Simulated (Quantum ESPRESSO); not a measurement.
# Simulated XPS, UPS and emission spectra of CsSnI3, part 7 of 17

Wanted: projected DOS of CsSnI3, weighted into photoemission and X-ray emission spectra, at several levels of theory.

Quantum ESPRESSO 7.5; DFT, PBE, plane waves, ultrasoft GBRV pseudopotentials, scalar-relativistic (the session's first sound run).

So far. Step 5 (The base run: bands): The path shows a direct gap of 0.30 eV (valence top at R, conduction bottom at R). Step 6 (With spin–orbit coupling: self-consistent run): The run ends at a pressure of 0.80 GPa.

The database entry behind the starting cell lists a temperature of 500 K, so it need not match the best structure at ambient conditions.

### 8. Projected DOS and spectra

Level of this step: DFT, PBE, plane waves, norm-conserving PseudoDojo pseudopotentials, with spin-orbit coupling (Quantum ESPRESSO).

projwfc.x splits the states by atom and shell, which the spectra need, since each shell has its own cross section.

Contents of projwfc.in:

```
&projwfc
  prefix = 'pes'
  outdir = './tmp'
  filpdos = 'pes'
  ngauss = 0
  degauss = 0.00588
  DeltaE = 0.05
  Emin = -31.62
  Emax = 16.38
/
```

Command:

```bash
OMP_NUM_THREADS=1 mpirun -n 4 projwfc.x -nk 4 -in projwfc.in > projwfc.out
```

The log of the run:

```text
[banner, memory and clock lines left out]
Program PROJWFC v.7.5 starts

          URL

     ./tmp/pes.save/

     IMPORTANT: XC functional enforced from input :
     Exchange-correlation= PBE
                           (   1   4   3   4   0   0   0)
     Any further DFT definition will be discarded
     Please, verify this is what you really want

     G-vector sticks info

     Gaussian broadening (read from input): ngauss,degauss=   0    0.005880

     Calling projwave ....

  Problem Sizes
  natomwfc =           52
  nbnd     =           72
  nkstot   =           20
  npwx     =        16700
  nkb      =          198

     Atomic states used for projection
     (read from pseudopotential files):

     state #   1: atom   1 (Cs ), wfc  1 (l=0 j=0.5 m_j=-0.5)
     state #   2: atom   1 (Cs ), wfc  1 (l=0 j=0.5 m_j= 0.5)
     state #   3: atom   1 (Cs ), wfc  2 (l=1 j=1.5 m_j=-1.5)
     state #   4: atom   1 (Cs ), wfc  2 (l=1 j=1.5 m_j=-0.5)
     state #   5: atom   1 (Cs ), wfc  2 (l=1 j=1.5 m_j= 0.5)
     state #   6: atom   1 (Cs ), wfc  2 (l=1 j=1.5 m_j= 1.5)
     state #   7: atom   1 (Cs ), wfc  3 (l=1 j=0.5 m_j=-0.5)
     state #   8: atom   1 (Cs ), wfc  3 (l=1 j=0.5 m_j= 0.5)
     state #   9: atom   1 (Cs ), wfc  4 (l=0 j=0.5 m_j=-0.5)
     state #  10: atom   1 (Cs ), wfc  4 (l=0 j=0.5 m_j= 0.5)
     state #  11: atom   2 (I  ), wfc  1 (l=0 j=0.5 m_j=-0.5)
     state #  12: atom   2 (I  ), wfc  1 (l=0 j=0.5 m_j= 0.5)
     state #  13: atom   2 (I  ), wfc  2 (l=1 j=1.5 m_j=-1.5)
     state #  14: atom   2 (I  ), wfc  2 (l=1 j=1.5 m_j=-0.5)
     state #  15: atom   2 (I  ), wfc  2 (l=1 j=1.5 m_j= 0.5)
     state #  16: atom   2 (I  ), wfc  2 (l=1 j=1.5 m_j= 1.5)
     state #  17: atom   2 (I  ), wfc  3 (l=1 j=0.5 m_j=-0.5)
     state #  18: atom   2 (I  ), wfc  3 (l=1 j=0.5 m_j= 0.5)
     state #  19: atom   3 (I  ), wfc  1 (l=0 j=0.5 m_j=-0.5)
     state #  20: atom   3 (I  ), wfc  1 (l=0 j=0.5 m_j= 0.5)
     state #  21: atom   3 (I  ), wfc  2 (l=1 j=1.5 m_j=-1.5)
     state #  22: atom   3 (I  ), wfc  2 (l=1 j=1.5 m_j=-0.5)
     state #  23: atom   3 (I  ), wfc  2 (l=1 j=1.5 m_j= 0.5)
     state #  24: atom   3 (I  ), wfc  2 (l=1 j=1.5 m_j= 1.5)
     state #  25: atom   3 (I  ), wfc  3 (l=1 j=0.5 m_j=-0.5)
     state #  26: atom   3 (I  ), wfc  3 (l=1 j=0.5 m_j= 0.5)
     state #  27: atom   4 (I  ), wfc  1 (l=0 j=0.5 m_j=-0.5)
     state #  28: atom   4 (I  ), wfc  1 (l=0 j=0.5 m_j= 0.5)
     state #  29: atom   4 (I  ), wfc  2 (l=1 j=1.5 m_j=-1.5)
     state #  30: atom   4 (I  ), wfc  2 (l=1 j=1.5 m_j=-0.5)
     state #  31: atom   4 (I  ), wfc  2 (l=1 j=1.5 m_j= 0.5)
     state #  32: atom   4 (I  ), wfc  2 (l=1 j=1.5 m_j= 1.5)
     state #  33: atom   4 (I  ), wfc  3 (l=1 j=0.5 m_j=-0.5)
     state #  34: atom   4 (I  ), wfc  3 (l=1 j=0.5 m_j= 0.5)
     state #  35: atom   5 (Sn ), wfc  1 (l=2 j=2.5 m_j=-2.5)
     state #  36: atom   5 (Sn ), wfc  1 (l=2 j=2.5 m_j=-1.5)
     state #  37: atom   5 (Sn ), wfc  1 (l=2 j=2.5 m_j=-0.5)
     state #  38: atom   5 (Sn ), wfc  1 (l=2 j=2.5 m_j= 0.5)
     state #  39: atom   5 (Sn ), wfc  1 (l=2 j=2.5 m_j= 1.5)
     state #  40: atom   5 (Sn ), wfc  1 (l=2 j=2.5 m_j= 2.5)
     state #  41: atom   5 (Sn ), wfc  2 (l=2 j=1.5 m_j=-1.5)
     state #  42: atom   5 (Sn ), wfc  2 (l=2 j=1.5 m_j=-0.5)
     state #  43: atom   5 (Sn ), wfc  2 (l=2 j=1.5 m_j= 0.5)
     state #  44: atom   5 (Sn ), wfc  2 (l=2 j=1.5 m_j= 1.5)
     state #  45: atom   5 (Sn ), wfc  3 (l=0 j=0.5 m_j=-0.5)
     state #  46: atom   5 (Sn ), wfc  3 (l=0 j=0.5 m_j= 0.5)
     state #  47: atom   5 (Sn ), wfc  4 (l=1 j=1.5 m_j=-1.5)
     state #  48: atom   5 (Sn ), wfc  4 (l=1 j=1.5 m_j=-0.5)
     state #  49: atom   5 (Sn ), wfc  4 (l=1 j=1.5 m_j= 0.5)
     state #  50: atom   5 (Sn ), wfc  4 (l=1 j=1.5 m_j= 1.5)
     state #  51: atom   5 (Sn ), wfc  5 (l=1 j=0.5 m_j=-0.5)
     state #  52: atom   5 (Sn ), wfc  5 (l=1 j=0.5 m_j= 0.5)

 k =   0.0000000000  0.0000000000  0.0000000000
==== e(   1) =   -18.36598 eV ====
     psi = 0.250*[#  41]+0.250*[#  42]+0.250*[#  43]+0.250*[#  44]
    |psi|^2 = 1.000
==== e(   2) =   -18.36598 eV ====
     psi = 0.250*[#  41]+0.250*[#  42]+0.250*[#  43]+0.250*[#  44]
    |psi|^2 = 1.000
==== e(   3) =   -18.36598 eV ====
     psi = 0.250*[#  41]+0.250*[#  42]+0.250*[#  43]+0.250*[#  44]
    |psi|^2 = 1.000
==== e(   4) =   -18.36598 eV ====
     psi = 0.250*[#  41]+0.250*[#  42]+0.250*[#  43]+0.250*[#  44]
    |psi|^2 = 1.000
==== e(   5) =   -17.96092 eV ====
     psi = 0.500*[#   1]+0.500*[#   2]
    |psi|^2 = 1.000
==== e(   6) =   -17.96092 eV ====
     psi = 0.500*[#   1]+0.500*[#   2]
    |psi|^2 = 1.000
==== e(   7) =   -17.33221 eV ====
     psi = 0.250*[#  37]+0.250*[#  38]+0.208*[#  35]+0.208*[#  40]+0.042*[#  36]
          +0.042*[#  39]
    |psi|^2 = 1.000
==== e(   8) =   -17.33221 eV ====
     psi = 0.250*[#  37]+0.250*[#  38]+0.208*[#  35]+0.208*[#  40]+0.042*[#  36]
          +0.042*[#  39]
    |psi|^2 = 1.000
==== e(   9) =   -17.33221 eV ====
     psi = 0.250*[#  37]+0.250*[#  38]+0.208*[#  35]+0.208*[#  40]+0.042*[#  36]
          +0.042*[#  39]
    |psi|^2 = 1.000
==== e(  10) =   -17.33221 eV ====
     psi = 0.250*[#  37]+0.250*[#  38]+0.208*[#  35]+0.208*[#  40]+0.042*[#  36]
          +0.042*[#  39]
    |psi|^2 = 1.000
==== e(  11) =   -17.32027 eV ====
     psi = 0.417*[#  36]+0.417*[#  39]+0.083*[#  35]+0.083*[#  40]
    |psi|^2 = 1.000
==== e(  12) =   -17.32027 eV ====
     psi = 0.417*[#  36]+0.417*[#  39]+0.083*[#  35]+0.083*[#  40]
    |psi|^2 = 1.000
==== e(  13) =    -8.93992 eV ====
     psi = 0.125*[#  11]+0.125*[#  12]+0.125*[#  19]+0.125*[#  20]+0.125*[#  27]
          +0.125*[#  28]+0.078*[#   9]+0.078*[#  10]+0.047*[#  45]+0.047*[#  46]

    |psi|^2 = 1.000
==== e(  14) =    -8.93992 eV ====
     psi = 0.125*[#  11]+0.125*[#  12]+0.125*[#  19]+0.125*[#  20]+0.125*[#  27]
          +0.125*[#  28]+0.078*[#   9]+0.078*[#  10]+0.047*[#  45]+0.047*[#  46]

    |psi|^2 = 1.000
==== e(  15) =    -8.21505 eV ====
     psi = 0.166*[#  11]+0.166*[#  12]+0.166*[#  19]+0.166*[#  20]+0.166*[#  27]
          +0.166*[#  28]
    |psi|^2 = 0.999
==== e(  16) =    -8.21505 eV ====
     psi = 0.166*[#  11]+0.166*[#  12]+0.166*[#  19]+0.166*[#  20]+0.166*[#  27]
          +0.166*[#  28]
    |psi|^2 = 0.999
[...]
psi = 0.166*[#  11]+0.166*[#  12]+0.166*[#  19]+0.166*[#  20]+0.166*[#  27]
          +0.166*[#  28]
[...]
psi = 0.166*[#  11]+0.166*[#  12]+0.166*[#  19]+0.166*[#  20]+0.166*[#  27]
          +0.166*[#  28]
[...]
psi = 0.497*[#   7]+0.497*[#   8]
[...]
psi = 0.497*[#   7]+0.497*[#   8]
[...]
+0.004*[#  49]+0.004*[#  50]
[...]
+0.002*[#  34]+0.001*[#  14]+0.001*[#  15]
[...]
+0.002*[#  34]+0.001*[#  14]+0.001*[#  15]
[...]
+0.013*[#  33]+0.013*[#  34]+0.012*[#  13]+0.012*[#  16]
[...]
+0.013*[#  33]+0.013*[#  34]+0.012*[#  13]+0.012*[#  16]
[...]
psi = 0.004*[#  51]+0.004*[#  52]
[...]
psi = 0.004*[#  51]+0.004*[#  52]
[...]
k =   0.0000000000  0.0000000000  0.3333333333
[...]
psi = 0.499*[#   1]+0.499*[#   2]
[...]
psi = 0.499*[#   1]+0.499*[#   2]
[...]
+0.010*[#  51]+0.010*[#  52]+0.008*[#   9]+0.008*[#  10]
[...]
+0.010*[#  51]+0.010*[#  52]+0.008*[#   9]+0.008*[#  10]
[...]
psi = 0.498*[#   7]+0.498*[#   8]
[...]
psi = 0.498*[#   7]+0.498*[#   8]
[...]
+0.030*[#  30]+0.030*[#  31]+0.021*[#  13]+0.021*[#  16]
[...]
+0.030*[#  30]+0.030*[#  31]+0.021*[#  13]+0.021*[#  16]
[...]
+0.006*[#  19]+0.006*[#  20]+0.006*[#  27]+0.006*[#  28]
[...]
+0.006*[#  19]+0.006*[#  20]+0.006*[#  27]+0.006*[#  28]
[...]
+0.002*[#  26]+0.002*[#  33]+0.002*[#  34]
[...]
+0.002*[#  26]+0.002*[#  33]+0.002*[#  34]
[...]
+0.005*[#  27]+0.005*[#  28]+0.004*[#  13]+0.004*[#  16]
[...]
+0.005*[#  27]+0.005*[#  28]+0.004*[#  13]+0.004*[#  16]
[...]
+0.005*[#  50]+0.001*[#  51]+0.001*[#  52]
[...]
+0.005*[#  50]+0.001*[#  51]+0.001*[#  52]
[...]
k =   0.0000000000  0.0000000000 -0.5000000000
[...]
psi = 0.499*[#   1]+0.499*[#   2]
[...]
psi = 0.499*[#   1]+0.499*[#   2]
[...]
+0.006*[#  23]+0.006*[#  30]+0.006*[#  31]
[...]
+0.006*[#  23]+0.006*[#  30]+0.006*[#  31]
[...]
+0.012*[#  26]+0.012*[#  33]+0.012*[#  34]
[...]
+0.012*[#  26]+0.012*[#  33]+0.012*[#  34]
[...]
k =   0.0000000000  0.1666666667  0.1666666667
[...]
+0.003*[#  46]+0.002*[#  14]+0.002*[#  15]
[...]
+0.003*[#  46]+0.002*[#  14]+0.002*[#  15]
[...]
+0.003*[#  25]+0.003*[#  26]+0.003*[#  33]+0.003*[#  34]
[...]
+0.003*[#  25]+0.003*[#  26]+0.003*[#  33]+0.003*[#  34]
[...]
+0.001*[#  27]+0.001*[#  28]+0.001*[#  45]+0.001*[#  46]
[...]
+0.001*[#  27]+0.001*[#  28]+0.001*[#  45]+0.001*[#  46]
[...]
+0.005*[#  15]+0.005*[#  17]+0.005*[#  18]+0.005*[#  25]+0.00
[... cut ...]
.006*[#  50]+0.005*[#  45]
[...]
+0.001*[#  34]+0.001*[#  21]+0.001*[#  24]
[...]
+0.001*[#  34]+0.001*[#  21]+0.001*[#  24]
[...]
psi = 0.005*[#   9]+0.005*[#  10]
[...]
psi = 0.005*[#   9]+0.005*[#  10]
[...]
psi = 0.001*[#   9]+0.001*[#  10]
[...]
psi = 0.001*[#   9]+0.001*[#  10]
[...]
k =   0.1666666667 -0.5000000000 -0.5000000000
[...]
psi = 0.250*[#  41]+0.250*[#  42]+0.250*[#  43]+0.250*[#  44]
[...]
psi = 0.250*[#  41]+0.250*[#  42]+0.250*[#  43]+0.250*[#  44]
[...]
psi = 0.499*[#   1]+0.499*[#   2]
[...]
psi = 0.499*[#   1]+0.499*[#   2]
[...]
+0.042*[#  39]
[...]
+0.042*[#  39]
[...]
psi = 0.416*[#  36]+0.416*[#  39]+0.083*[#  35]+0.083*[#  40]
[...]
psi = 0.416*[#  36]+0.416*[#  39]+0.083*[#  35]+0.083*[#  40]
[...]
+0.004*[#  47]+0.004*[#  48]+0.004*[#  49]+0.004*[#  50]
[...]
+0.004*[#  47]+0.004*[#  48]+0.004*[#  49]+0.004*[#  50]
[...]
psi = 0.497*[#   7]+0.497*[#   8]
[...]
psi = 0.497*[#   7]+0.497*[#   8]
[...]
psi = 0.247*[#   3]+0.247*[#   4]+0.247*[#   5]+0.247*[#   6]
[...]
psi = 0.247*[#   3]+0.247*[#   4]+0.247*[#   5]+0.247*[#   6]
[...]
psi = 0.248*[#   3]+0.248*[#   4]+0.248*[#   5]+0.248*[#   6]
[...]
psi = 0.248*[#   3]+0.248*[#   4]+0.248*[#   5]+0.248*[#   6]
[...]
+0.002*[#  27]+0.002*[#  28]
[...]
+0.002*[#  27]+0.002*[#  28]
[...]
+0.001*[#  50]
[...]
+0.001*[#  50]
[...]
+0.002*[#   8]
[...]
+0.002*[#   8]
[...]
+0.001*[#  20]+0.001*[#  27]+0.001*[#  28]
[...]
+0.001*[#  20]+0.001*[#  27]+0.001*[#  28]
[...]
+0.004*[#  47]+0.004*[#  48]+0.004*[#  49]+0.004*[#  50]
[...]
+0.004*[#  47]+0.004*[#  48]+0.004*[#  49]+0.004*[#  50]
[...]
+0.001*[#  20]+0.001*[#  27]+0.001*[#  28]
[...]
+0.001*[#  20]+0.001*[#  27]+0.001*[#  28]
[...]
+0.003*[#  51]+0.003*[#  52]
[...]
+0.003*[#  51]+0.003*[#  52]
[...]
+0.002*[#  50]
    |psi|^2 = 0.982
==== e(  44) =     3.68883 eV ====
     psi = 0.140*[#  45]+0.140*[#  46]+0.078*[#  14]+0.078*[#  15]+0.069*[#  21]
[...]
+0.002*[#  50]
    |psi|^2 = 0.982
==== e(  45) =     4.82590 eV ====
     psi = 0.263*[#  51]+0.263*[#  52]+0.064*[#  47]+0.064*[#  48]+0.064*[#  49]
[...]
|psi|^2 = 0.948
==== e(  46) =     4.82590 eV ====
     psi = 0.263*[#  51]+0.263*[#  52]+0.064*[#  47]+0.064*[#  48]+0.064*[#  49]
[...]
|psi|^2 = 0.948
==== e(  47) =     5.18679 eV ====
     psi = 0.190*[#  47]+0.190*[#  48]+0.190*[#  49]+0.190*[#  50]+0.015*[#  11]
[...]
+0.003*[#  29]+0.003*[#  32]
    |psi|^2 = 0.935
==== e(  48) =     5.18679 eV ====
     psi = 0.190*[#  47]+0.190*[#  48]+0.190*[#  49]+0.190*[#  50]+0.015*[#  11]
[...]
+0.003*[#  29]+0.003*[#  32]
    |psi|^2 = 0.935
==== e(  49) =     7.43253 eV ====
     psi = 0.106*[#  47]+0.106*[#  48]+0.106*[#  49]+0.106*[#  50]+0.077*[#  51]
[...]
+0.013*[#  13]+0.013*[#  16]+0.009*[#  30]+0.009*[#  31]+0.007*[#  45]
          +0.007*[#  46]+0.003*[#  11]+0.003*[#  12]+0.003*[#  19]+0.003*[#  20]
          +0.003*[#  27]+0.003*[#  28]
    |psi|^2 = 0.893
==== e(  50) =     7.43253 eV ====
     psi = 0.106*[#  47]+0.106*[#  48]+0.106*[#  49]+0.106*[#  50]+0.077*[#  51]
          +0.077*[#  52]+0.025*[#  29]+0.025*[#  32]+0.021*[#  14]+0.021*[#  15]
          +0.021*[#  22]+0.021*[#  23]+0.014*[#  17]+0.014*[#  18]+0.014*[#  25]
          +0.014*[#  26]+0.014*[#  33]+0.014*[#  34]+0.013*[#  21]+0.013*[#  24]
          +0.013*[#  13]+0.013*[#  16]+0.009*[#  30]+0.009*[#  31]+0.007*[#  45]
          +0.007*[#  46]+0.003*[#  11]+0.003*[#  12]+0.003*[#  19]+0.003*[#  20]
          +0.003*[#  27]+0.003*[#  28]
    |psi|^2 = 0.893
==== e(  51) =     8.09722 eV ====
     psi = 0.266*[#   9]+0.266*[#  10]+0.006*[#  22]+0.006*[#  23]+0.005*[#  13]
          +0.005*[#  16]+0.004*[#  29]+0.004*[#  32]+0.003*[#  30]+0.003*[#  31]
          +0.003*[#  17]+0.003*[#  18
```

Wall time 2.6 s (4 MPI ranks of Arm Neoverse V2, shared host); 10 s of CPU time.

This step gave:

```yaml
gap_from_the_dos_mesh: 0.089 eV
share_of_occupied_states_in_no_projected_shell: 0.0031 of the occupied states in the window
```

Side by side:

```
                  quantity  this run  base run  difference
gap from the DOS mesh (eV)     0.089     0.301      -0.212
```

One result that differs is the gap from the DOS mesh, 0.089 eV against 0.301 eV.

(Part 7 of 17 ends here.)

[Logs are printed without paths, hosts, clocks, repeated set-up lines and the standing remarks that a program may print on its own settings, such as how far it seeks lower states.]

[Hosts, paths, dates, database ids (printed as entryN), source tags and the programs' standing remarks are cut or masked in the printed files.]

[Maps of the electrostatic potential energy from the unnamed code leave out the sawtooth potential of an applied field or a dipole correction, so their vacuum need not be flat; work functions include it.]

[Peak lists hold at most the 14 tallest peaks of each spectrum; further lines can be left out.]
